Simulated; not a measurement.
# Is ZrPtAu in the AlB2 type a stable metal?

The plan: relax ZrPtAu in the AlB2 type, check its phonons, and, if the lattice is stable, compute its Eliashberg function and ρ(T).

Calculated with an electronic-structure code; DFT PBE, scalar-relativistic, plane waves, PAW; PAW set soft_1.

The structure was built from a prototype and need not be the compound's stable phase.

## 1. Set-up

The structure is hexagonal, space group P-6m2 (No. 187). Conventional cell: a = 3.932 Å, b = 3.932 Å, c = 4.129 Å, α = 90.00°, β = 90.00°, γ = 120.00°. Nearest to Zr lie 6 Pt at 3.07 Å and 6 Au at 3.07 Å. Nearest to Au lie 3 Pt at 2.27 Å and 6 Zr at 3.07 Å. Nearest to Pt lie 3 Au at 2.27 Å and 6 Zr at 3.07 Å. Farther neighbours are not listed.

## 2. Rough relaxation

Large forces or a large pressure at the start call for a first relaxation with loose thresholds.

Contents of input.yaml:

```yaml
crystal:
  lattice:
    - [3.9321, 0.0, 0.0]
    - [-1.96605, 3.4053, 0.0]
    - [0.0, 0.0, 4.1287]
  atoms:
    - { symbol: Zr, position: [0.0, 0.0, 0.0] }
    - { symbol: Au, position: [0.33333333, 0.66666667, 0.5] }
    - { symbol: Pt, position: [0.66666667, 0.33333333, 0.5] }
kpoints:
  mp_grid: { grid: [6, 6, 6] }
hamiltonian:
  xc: pbe
  pseudopotentials: { kind: paw, paw: { folder: soft_1 } }
scf:
  occupations: { method: gaussian, width: 0.1 }
output:
  forces: true
  stress: true
  eigenvalues: true
relax:
  adjacent_minimum: "off"
  f_tol: 0.05
  max_steps: 80
  cell: { stress_tol: 0.5 }
```

On the command line:

```bash
$ dft run input.yaml --threads 4 --pin off --max-ram 12288MiB --backend cpu --events-out ev --progress --plain --runs-dir out
```

Numbers of over 12 decimals in the logs are rounded to 6 here.

The log of the run:

```text
The last accepted step is kept in <dir> (removed where the run ends without a failure and the disk answers)
Engine: dft, aarch64-unknown-linux-gnu
Pseudopotentials: kind: paw
Pseudopotential: Zr, paw, valence charge 12, recommended cutoff 420 eV (normal), soft_1/Zr.paw
Pseudopotential: Au, paw, valence charge 19, recommended cutoff 420 eV (normal), soft_1/Au.paw
Pseudopotential: Pt, paw, valence charge 18, recommended cutoff 420 eV (normal), soft_1/Pt.paw
Functional definition: PBE
  parameter kappa = 0.804
  parameter beta = 0.066725
  exchange = pbe_x(kappa = kappa, mu = beta*pi^2/3)
  correlation = pbe_c(beta = beta)
Crystal: 3 atoms, lattice volume = 55.283 Å³
Basis set: ecut = 420 eV, 1105 PW (Γ), exchange–correlation on 54×54×60 points (8 copies of the dense FFT grid, shifted against one another)
Bands: 30, of which v1, the nominal top of the filled ones, is band 25 counted from 1 (24 counted from 0)
Symmetry: 12 space group operations
Space group: P-6m2 (ITA 187), of the structure as read, at distance tolerance 3.8e-5 Å
k-points: 28 of 216 (time reversal used)
Non-local potential: Zr, projectors of the file, l = 0: 3, l = 1: 2, l = 2: 2, l = 3: 1
Non-local potential: Au, projectors of the file, l = 0: 3, l = 1: 2, l = 2: 2, l = 3: 1
Non-local potential: Pt, projectors of the file, l = 0: 3, l = 1: 2, l = 2: 2, l = 3: 1
PAW form: soft (Blöchl's): semilocal exchange-correlation on the pseudo side does not see the compensation charge
PAW one-centre angular grid: Zr, 590 points (default); XC on 64 Gauss nodes
PAW one-centre angular grid: Au, 590 points (default); XC on 64 Gauss nodes
PAW one-centre angular grid: Pt, 590 points (default); XC on 64 Gauss nodes
Initial density: superposition of atomic densities (chi_scale 0.1, normalization cell, long waves kept (reshape's long-wave potential 0.00 eV rms))
Initial wavefunctions: pseudopotential atomic-orbital guess
Functional: x = pbe(κ = 0.804, μ = 0.219515), c = pbe(β = 0.066725)
SCF iter   1: F=—  HF=-29870.266157 eV  |F-HF|=—  |Δ(HF+E_count)|=         —  Δρ=3.20e-1  dr2=1.31e2  ethr=3.10e-3  ⟨swp⟩=4.7  Hψ=2839  notcnv=0
preconditioner: auto → Kerker (q_TF=auto, 2.674 Å⁻¹)  [metal: Δε(μ)=0.032 eV  Ē_g=5.553 eV  σ=0.100 eV  W_gap=0.18  n_scr=20 (ndim 8)  ℏωp=25.0 eV  f_vac=0.000  D(μ)=5.45/eV (n_scr^D=70)]
SCF iter   2: F=—  HF=-29861.132171 eV  |F-HF|=—  |Δ(HF+E_count)|=    9.13e0  Δρ=1.38e-1  dr2=2.54e1  ethr=3.10e-3  ⟨swp⟩=3.0  Hψ=1906  notcnv=0  defer=10
SCF iter   3: F=—  HF=-29858.255737 eV  |F-HF|=—  |Δ(HF+E_count)|=    2.88e0  Δρ=5.19e-2  dr2=4.29e0  ethr=3.10e-3  ⟨swp⟩=2.8  Hψ=1534  notcnv=0  defer=8
SCF iter   4: F=—  HF=-29857.651705 eV  |F-HF|=—  |Δ(HF+E_count)|=   6.04e-1  Δρ=2.00e-2  dr2=2.51e-1  ethr=3.10e-3  ⟨swp⟩=2.6  Hψ=1226  notcnv=0  defer=8
SCF iter   5: F=—  HF=-29857.596255 eV  |F-HF|=—  |Δ(HF+E_count)|=   5.55e-2  Δρ=1.36e-2  dr2=1.94e-1  ethr=5.12e-4  ⟨swp⟩=2.1  Hψ=1384  notcnv=0  defer=12
SCF iter   6: F=—  HF=-29857.577502 eV  |F-HF|=—  |Δ(HF+E_count)|=   1.88e-2  Δρ=2.96e-3  dr2=1.17e-2  ethr=3.97e-4  ⟨swp⟩=1.2  Hψ=958  notcnv=0  defer=11
SCF iter   7: F=—  HF=-29857.575601 eV  |F-HF|=—  |Δ(HF+E_count)|=   1.90e-3  Δρ=7.91e-4  dr2=4.65e-4  ethr=2.38e-5  ⟨swp⟩=1.9  Hψ=872  notcnv=0  defer=11
SCF iter   8: F=—  HF=-29857.575485 eV  |F-HF|=—  |Δ(HF+E_count)|=   1.16e-4  Δρ=1.47e-4  dr2=1.24e-5  ethr=9.49e-7  ⟨swp⟩=2.0  Hψ=1141  notcnv=0  defer=11
SCF iter   9: F=—  HF=-29857.575461 eV  |F-HF|=—  |Δ(HF+E_count)|=   2.40e-5  Δρ=4.31e-5  dr2=1.59e-6  ethr=2.52e-8  ⟨swp⟩=2.3  Hψ=1210  notcnv=0  defer=11
SCF iter  10: F=-29857.575461 eV  HF=-29857.575461 eV  |F-HF|=1.65e-8  |Δ(HF+E_count)|=   1.02e-7  Δρ=8.55e-6  dr2=4.58e-8  ethr=2.04e-10  ⟨swp⟩=7.0  Hψ=3723  notcnv=0
SCF 1 converged in 10 iterations: F = -29857.575461 eV  dr2 = 4.58e-8
  greatest PAW one-centre occupation: 1.000 electrons in one spin orbital (limit 2), on the Pt atom at site 2 (counted from 0), in its partial waves of l = 0
relax step   1: F+E_penalty+E_count = -29857.57546078 eV  Δ(F+E_penalty+E_count) = +0.000e0 eV  max|allowed force component| = 2.961e-16 eV/Å  Δτ_max = 0.0000 Å  P = +43.090 GPa  Ω = 55.283 Å³  (10 SCF iters, dr2 threshold 1.00e-7 eV, accepted)
Crystal: 3 atoms, lattice volume = 60.362 Å³
Basis set: ecut = 420 eV, 1177 PW (Γ), exchange–correlation on 54×54×60 points (8 copies of the dense FFT grid, shifted against one another)
Initial density: handed on by an earlier stage of this run
Initial wavefunctions: those handed on with the density
SCF iter   1: F=—  HF=-29859.537976 eV  |F-HF|=—  |Δ(HF+E_count)|=         —  Δρ=3.39e-2  dr2=1.76e0  ethr=3.10e-3  ⟨swp⟩=5.2  Hψ=3421  notcnv=0
preconditioner: auto → Kerker (q_TF=auto, 2.635 Å⁻¹)  [metal: Δε(μ)=0.010 eV  Ē_g=6.741 eV  σ=0.100 eV  W_gap=0.06  n_scr=20 (ndim 8)  ℏωp=23.9 eV  f_vac=0.000  D(μ)=3.25/eV (n_scr^D=28)]
SCF iter   2: F=—  HF=-29859.267946 eV  |F-HF|=—  |Δ(HF+E_count)|=   2.70e-1  Δρ=1.07e-2  dr2=8.27e-2  ethr=3.10e-3  ⟨swp⟩=2.0  Hψ=1182  notcnv=0  defer=13
SCF iter   3: F=—  HF=-29859.253001 eV  |F-HF|=—  |Δ(HF+E_count)|=   1.49e-2  Δρ=5.44e-3  dr2=2.51e-2  ethr=1.69e-4  ⟨swp⟩=1.7  Hψ=1132  notcnv=0  defer=16
SCF iter   4: F=—  HF=-29859.246725 eV  |F-HF|=—  |Δ(HF+E_count)|=   6.28e-3  Δρ=1.05e-3  dr2=7.26e-4  ethr=5.13e-5  ⟨swp⟩=2.1  Hψ=1186  notcnv=0  defer=16
SCF iter   5: F=—  HF=-29859.246585 eV  |F-HF|=—  |Δ(HF+E_count)|=   1.39e-4  Δρ=4.70e-4  dr2=3.00e-4  ethr=1.48e-6  ⟨swp⟩=2.1  Hψ=1290  notcnv=0  defer=16
SCF iter   6: F=—  HF=-29859.246582 eV  |F-HF|=—  |Δ(HF+E_count)|=   3.42e-6  Δρ=2.94e-4  dr2=1.00e-4  ethr=6.12e-7  ⟨swp⟩=2.3  Hψ=1106  notcnv=0  defer=16
SCF iter   7: F=—  HF=-29859.246571 eV  |F-HF|=—  |Δ(HF+E_count)|=   1.05e-5  Δρ=6.35e-5  dr2=4.99e-6  ethr=2.04e-7  ⟨swp⟩=1.2  Hψ=836  notcnv=0  defer=16
SCF iter   8: F=-29859.246570 eV  HF=-29859.246571 eV  |F-HF|=1.32e-7  |Δ(HF+E_count)|=   5.88e-7  Δρ=1.55e-5  dr2=2.00e-7  ethr=6.12e-10  ⟨swp⟩=6.5  Hψ=3268  notcnv=0
SCF 2 converged in 8 iterations: F = -29859.246570 eV  dr2 = 2.00e-7
  greatest PAW one-centre occupation: 1.000 electrons in one spin orbital (limit 2), on the Au atom at site 1 (counted from 0), in its partial waves of l = 0
relax step   2: F+E_penalty+E_count = -29859.24657046 eV  Δ(F+E_penalty+E_count) = -1.671e0 eV  max|allowed force component| = 2.159e-16 eV/Å  Δτ_max = 0.0000 Å  P = +15.190 GPa  Ω = 60.362 Å³  energy of the carried Pulay correction = -1.998e-3 eV  (8 SCF iters, dr2 threshold 3.00e-7 eV, accepted)
Crystal: 3 atoms, lattice volume = 61.247 Å³
[...]
[... from here on, the SCF cycles and remarks between the steps are left out ...]
relax step   4: F+E_penalty+E_count = -29860.71710064 eV  Δ(F+E_penalty+E_count) = -5.601e-1 eV  max|allowed force component| = 3.084e-17 eV/Å  Δτ_max = 0.0000 Å  P = +1.411 GPa  Ω = 60.646 Å³  energy of the carried Pulay correction = -2.496e-3 eV  (6 SCF iters, dr2 threshold 3.00e-7 eV, accepted)
relax step   5: F+E_penalty+E_count = -29861.09113748 eV  Δ(F+E_penalty+E_count) = -3.740e-1 eV  max|allowed force component| = 3.238e-17 eV/Å  Δτ_max = 0.0000 Å  P = +0.183 GPa  Ω = 59.226 Å³  energy of the carried Pulay correction = -2.157e-3 eV  (6 SCF iters, dr2 threshold 3.00e-7 eV, accepted)
relax step   6: F+E_penalty+E_count = -29861.36820876 eV  Δ(F+E_penalty+E_count) = -2.771e-1 eV  max|allowed force component| = 2.766e-17 eV/Å  Δτ_max = 0.0000 Å  P = +0.536 GPa  Ω = 57.380 Å³  energy of the carried Pulay correction = -1.640e-3 eV  (6 SCF iters, dr2 threshold 3.00e-7 eV, accepted)
relax step   7: F+E_penalty+E_count = -29861.56353820 eV  Δ(F+E_penalty+E_count) = -1.953e-1 eV  max|allowed force component| = 4.260e-17 eV/Å  Δτ_max = 0.0000 Å  P = +1.226 GPa  Ω = 55.485 Å³  energy of the carried Pulay correction = -1.079e-3 eV  (6 SCF iters, dr2 threshold 3.00e-7 eV, accepted)
relax step   8: F+E_penalty+E_count = -29861.69971683 eV  Δ(F+E_penalty+E_count) = -1.362e-1 eV  max|allowed force component| = 4.472e-17 eV/Å  Δτ_max = 0.0000 Å  P = +2.098 GPa  Ω = 53.758 Å³  energy of the carried Pulay correction = -5.642e-4 eV  (6 SCF iters, dr2 threshold 3.00e-7 eV, accepted)
relax step   9: F+E_penalty+E_count = -29861.70383983 eV  Δ(F+E_penalty+E_count) = -4.123e-3 eV  max|allowed force component| = 3.701e-17 eV/Å  Δτ_max = 0.0000 Å  P = +0.074 GPa  Ω = 54.264 Å³  energy of the carried Pulay correction = -7.775e-4 eV  (6 SCF iters, dr2 threshold 3.00e-7 eV, accepted)
relax step  10: F+E_penalty+E_count = -29861.74858784 eV  Δ(F+E_penalty+E_count) = -4.475e-2 eV  max|allowed force component| = 3.701e-17 eV/Å  Δτ_max = 0.0000 Å  P = +1.616 GPa  Ω = 54.264 Å³  stress off target by 2.42e0 GPa  SCF on the basis re-selected at this cell (its energy is not comparable with the rows above)  (6 SCF iters)
relax step  11: F+E_penalty+E_count = -29861.75318293 eV  Δ(F+E_penalty+E_count) = -4.595e-3 eV  max|allowed force component| = 6.149e-17 eV/Å  Δτ_max = 0.0000 Å  P = +0.042 GPa  Ω = 54.688 Å³  energy of the carried Pulay correction = -1.308e-4 eV  (6 SCF iters, dr2 threshold 3.00e-7 eV, accepted)
iter 1 solved again at ethr=2.22e-8 eV; its pass at ethr=3.10e-3 eV (dr2=1.09e-5 eV) is discarded
SCF iter   1: F=—  HF=-29861.753151 eV  |F-HF|=—  |Δ(HF+E_count)|=         —  Δρ=2.87e-4  dr2=9.54e-7  ethr=2.22e-8  ⟨swp⟩=3.2  Hψ=5215  notcnv=0
preconditioner: auto → Kerker (q_TF=auto, 2.679 Å⁻¹)  [metal: Δε(μ)=0.037 eV  Ē_g=11.066 eV  σ=0.100 eV  W_gap=0.20  n_scr=20 (ndim 8)  ℏωp=28.0 eV  f_vac=0.000  D(μ)=3.19/eV (n_scr^D=32)]
SCF iter   2: F=—  HF=-29861.753250 eV  |F-HF|=—  |Δ(HF+E_count)|=   9.90e-5  Δρ=1.46e-4  dr2=2.46e-7  ethr=1.95e-9  ⟨swp⟩=1.0  Hψ=840  notcnv=0
iter 3 did not close the SCF: its close was put off for the readings that it lacked (scf_convergence_deferred on its scf_iter line)
SCF iter   3: F=-29861.753286 eV  HF=-29861.753286 eV  |F-HF|=0.00e0  |Δ(HF+E_count)|=   3.63e-5  Δρ=8.56e-7  dr2=2.55e-10  ethr=5.03e-10  ⟨swp⟩=1.0  Hψ=842  notcnv=0
iter 4 did not close the SCF: its close was put off for the readings that it lacked (scf_convergence_deferred on its scf_iter line)
SCF iter   4: F=-29861.753286 eV  HF=-29861.753286 eV  |F-HF|=3.64e-12  |Δ(HF+E_count)|=  2.95e-10  Δρ=3.01e-7  dr2=3.55e-11  ethr=1.00e-12  ⟨swp⟩=2.1  Hψ=1532  notcnv=0
iter 5 did not close the SCF: its close was put off for the readings that it lacked (scf_convergence_deferred on its scf_iter line)
SCF iter   5: F=-29861.753286 eV  HF=-29861.753286 eV  |F-HF|=1.09e-11  |Δ(HF+E_count)|=  3.64e-12  Δρ=8.59e-8  dr2=3.58e-12  ethr=1.00e-12  ⟨swp⟩=1.0  Hψ=840  notcnv=0
iter 6 did not close the SCF: its close was put off for the readings that it lacked (scf_convergence_deferred on its scf_iter line)
SCF iter   6: F=-29861.753286 eV  HF=-29861.753286 eV  |F-HF|=7.28e-12  |Δ(HF+E_count)|=    0.00e0  Δρ=1.79e-8  dr2=2.64e-13  ethr=1.00e-12  ⟨swp⟩=1.0  Hψ=840  notcnv=0
SCF iter   7: F=-29861.753286 eV  HF=-29861.753286 eV  |F-HF|=3.64e-12  |Δ(HF+E_count)|=    0.00e0  Δρ=7.00e-9  dr2=3.35e-14  ethr=1.00e-12  ⟨swp⟩=1.0  Hψ=1792  notcnv=0
SCF 12 converged in 7 iterations: F = -29861.753286 eV  dr2 = 3.35e-14
relax step  12: F+E_penalty+E_count = -29861.75328650 eV  Δ(F+E_penalty+E_count) = -1.036e-4 eV  max|allowed force component| = 5.532e-17 eV/Å  Δτ_max = 0.0000 Å  P = +0.041 GPa  Ω = 54.688 Å³  stress off target by 2.73e-1 GPa  SCF on the basis re-selected at this cell (its energy is not comparable with the rows above)  (7 SCF iters)
basis re-selected at this cell: Δ(F+E_penalty+E_count) = -1.036e-4 eV, ΔP = -0.002 GPa vs the last step (what re-selecting the basis moved, of the pressure what is left beyond the Pulay correction that the steps carried, after the strain that the cell walked since its last selection, with what the two solves' SCF thresholds leave and, on support functions, any second-order correction that the steps lacked; it is no m [...]
SCF converged after 7 iterations
Free energy (F): -29861.753286 eV
Harris-Foulkes:  -29861.753286 eV  (|F-HF|=3.64e-12)
Internal energy: -29861.737346 eV  (E = F + TS)
E sigma→0 (E₀):  -29861.745316 eV
Entropy (-TS):   -0.015941 eV (-5.314 meV/atom)
Fermi energy:    18.746550 eV
--- Per-component energies (eV) ---
  E_band       = -497.884344
  E_kinetic    = 1489.631086
  E_local      = -4237.337783  (includes V_loc(G=0)·N_el)
  E_nonlocal   = 373.292892
  E_hartree    = 1700.306237
  E_xc         = -603.830669
  E_vxc        = -717.670062  (∫ρ·V_xc dr)
  E_paw        = -22177.877211  (= ΣΔE_a)
  E_vpaw       = -806.415554  (= ΣTr[D̂ρ^β])
  E_aug_tail   = 0.002613  (compensation charges beyond the density's cutoff)
  E_ewald      = -6405.924509
  E_smearing   = -0.015941  (= −TS)
  E_closure    = 0.000000  (closes the sum)
  Σ components = -29861.753286   (vs F -29861.753286, Δ=0.00e0)
--- Forces (eV/Å), atoms counted from 1 ---
  atom   1  Zr    -0.00000000     0.00000000    -0.00000000
  atom   2  Au     0.00000000    -0.00000000     0.00000000
  atom   3  Pt     0.00000000     0.00000000     0.00000000
  max |Σ_I F_I| component: 4.22e-17 eV/Å
--- Stress (GPa, compression-positive) ---
        0.197477       0.000000       0.000000
        0.000000       0.197477       0.000000
        0.000000       0.000000      -0.272850
  P = ⅓ Tr σ = 0.0407 GPa (0.407 kbar)
--- Band table (eV; the first three rows and the last of 28) ---
  k-point 0: bands = [... 21 lower, 17.2079, 17.2079, 17.6882, 17.9924, 17.9924, 22.6685, 22.7830, 22.7830, ... 1 higher]
  k-point 1: bands = [... 21 lower, 16.6233, 16.6233, 18.7656, 19.1228, 19.1228, 21.8469, 21.8469, 22.8520, ... 1 higher]
  k-point 2: bands = [... 21 lower, 15.9265, 16.9710, 20.6872, 20.7574, 20.7574, 21.0020, 21.0020, 23.5379, ... 1 higher]
  k-point 27: bands = [... 21 lower, 17.7575, 18.0893, 18.8867, 19.0686, 19.5305, 20.7349, 22.9235, 23.7368, ... 1 higher]
--- Relaxed structure (10 steps of the walk, 10 accepted, 2 SCFs on fresh bases) ---
  F+E_penalty+E_count = -29861.75328650 eV   max|allowed force component| = 5.532e-17 eV/Å   (the final SCF, on the basis selected at the relaxed cell)
  cell:  # Å, volume = 54.6875 Å³
    - [4.675954, 4.129213914544403e-17, 8.0979900346102e-18]
    - [-2.337977, 4.049495, -4.048995017305097e-18]
    - [8.502877354131133e-18, 0, 2.888133]
  atoms:
    - { symbol: Zr, position: [0, 0, 0] }
    - { symbol: Au, position: [0.333333, 0.666667, 0.5] }
    - { symbol: Pt, position: [0.666667, 0.333333, 0.5] }
```

Run time: 17 s. Hardware: 4 threads of Arm Neoverse V1, shared host; peak memory 0.41 GiB; 62 s of CPU time.

Relaxation path:

| step | energy less that of the first step (eV) | largest force component (eV/Å) | pressure (GPa) | volume (Å³) |
| --- | --- | --- | --- | --- |
| 1 | 0.0000 | 0.0000 | 43.09 | 55.28 |
| 2 | -1.6711 | 0.0000 | 15.19 | 60.36 |
| 3 | -2.5815 | 0.0000 | 5.49 | 61.25 |
| 4 | -3.1416 | 0.0000 | 1.41 | 60.65 |
| 5 | -3.5157 | 0.0000 | 0.18 | 59.23 |
| 6 | -3.7927 | 0.0000 | 0.54 | 57.38 |
| 7 | -3.9881 | 0.0000 | 1.23 | 55.48 |
| 8 | -4.1243 | 0.0000 | 2.10 | 53.76 |
| 9 | -4.1284 | 0.0000 | 0.07 | 54.26 |
| 10* | -4.1731 | 0.0000 | 1.62 | 54.26 |
| 11 | -4.1777 | 0.0000 | 0.04 | 54.69 |
| 12* | -4.1778 | 0.0000 | 0.04 | 54.69 |

Relaxation steps marked * repeat the geometry before them on a plane-wave basis chosen anew for their cell, so energy and pressure can jump there.

Forces are held to the 12 operations that the run works with; a distortion that breaks them can't arise in this run.

| cell as run | before | after | change |
| --- | --- | --- | --- |
| a (Å) | 3.932 | 4.676 | +18.9 % |
| b (Å) | 3.932 | 4.676 | +18.9 % |
| c (Å) | 4.129 | 2.888 | -30.0 % |
| volume (Å³/atom) | 18.43 | 18.23 | -1.1 % |

Final coordinates:

```cif
data_structure
_symmetry_space_group_name_H-M 'P 1'
_symmetry_Int_Tables_number 1
_cell_length_a 4.6760
_cell_length_b 4.6760
_cell_length_c 2.8881
_cell_angle_alpha 90.000
_cell_angle_beta 90.000
_cell_angle_gamma 120.000
_cell_volume 54.69
loop_
_atom_site_label
_atom_site_type_symbol
_atom_site_fract_x
_atom_site_fract_y
_atom_site_fract_z
_atom_site_occupancy
Zr1 Zr 0.00000 0.00000 0.00000 1
Au2 Au 0.33333 0.66667 0.50000 1
Pt3 Pt 0.66667 0.33333 0.50000 1
```

Numbers from this step:

```
pressure          : 0.04070 GPa
volume per atom   : 18.23 Å³/atom
metallic on mesh  : yes
gap on the k-mesh : 0 eV
```

The largest force is now zero by symmetry and the largest stress component 0.27 GPa.

## 3. Relaxing cell and atoms

Lattice constant and positions set the bands and the force constants, so the cell is relaxed first.

input.yaml, the sections that differ from step 2:

```yaml
crystal:
  lattice:
    - [4.6759539215, 0.0, 0.0]
    - [-2.3379769608, 4.049494883, 0.0]
    - [0.0, 0.0, 2.8881327532]
  atoms:
    - { symbol: Zr, position: [0.0, 0.0, 0.0] }
    - { symbol: Au, position: [0.3333333333, 0.6666666667, 0.5] }
    - { symbol: Pt, position: [0.6666666667, 0.3333333333, 0.5] }
kpoints:
  mp_grid: { grid: [9, 9, 10] }
relax:
  adjacent_minimum: "off"
  f_tol: 0.005
  max_steps: 80
  cell: { stress_tol: 0.05 }
# hamiltonian, scf, output: as in step 2
```

The log of the run:

```text
[the first part of the log is left out]
  E_vxc        = -717.761759  (∫ρ·V_xc dr)
  E_paw        = -22177.993393  (= ΣΔE_a)
  E_vpaw       = -806.606501  (= ΣTr[D̂ρ^β])
  E_aug_tail   = 0.002609  (compensation charges beyond the density's cutoff)
  E_ewald      = -6408.140611
  E_smearing   = -0.012629  (= −TS)
  E_closure    = 0.000000  (closes the sum)
  Σ components = -29861.779605   (vs F -29861.779605, Δ=0.00e0)
[...]
--- Stress (GPa, compression-positive) ---
        0.007660      -0.000000       0.000000
       -0.000000       0.007660       0.000000
        0.000000       0.000000      -0.008333
  P = ⅓ Tr σ = 0.0023 GPa (0.023 kbar)
--- Band table (eV; the first three rows and the last of 72) ---
[...]
--- Relaxed structure (3 steps of the walk, 2 accepted, 1 SCFs on fresh bases) ---
[...]
cell:  # Å, volume = 54.6318 Å³
    - [4.675036, 2.886197557630913e-11, 0.0]
    - [-2.337518, 4.048700, 0.0]
    - [0.0, 0.0, 2.886324]
  atoms:
    - { symbol: Zr, position: [0, 0, 0.0] }
    - { symbol: Au, position: [0.333333, 0.666667, 0.500000] }
    - { symbol: Pt, position: [0.666667, 0.333333, 0.500000] }
```

Run time: 15 s. Hardware: 4 threads; peak memory 0.49 GiB.

Little changed from the start: no atom moved by 0.005 Å and no cell edge by 0.1 %.

This step gave:

* pressure: 0.002329 GPa
* volume per atom: 18.21 Å³/atom

The largest force is now zero by symmetry and the largest stress component 0.0083 GPa.

[end of part 1 of 3]

[Logs are printed without paths, hosts, clocks, repeated set-up lines and the standing remarks that a program may print on its own settings, such as how far it seeks lower states.]

[Hosts, paths, dates, database ids (printed as entryN), source tags and the programs' standing remarks are cut or masked in the printed files.]
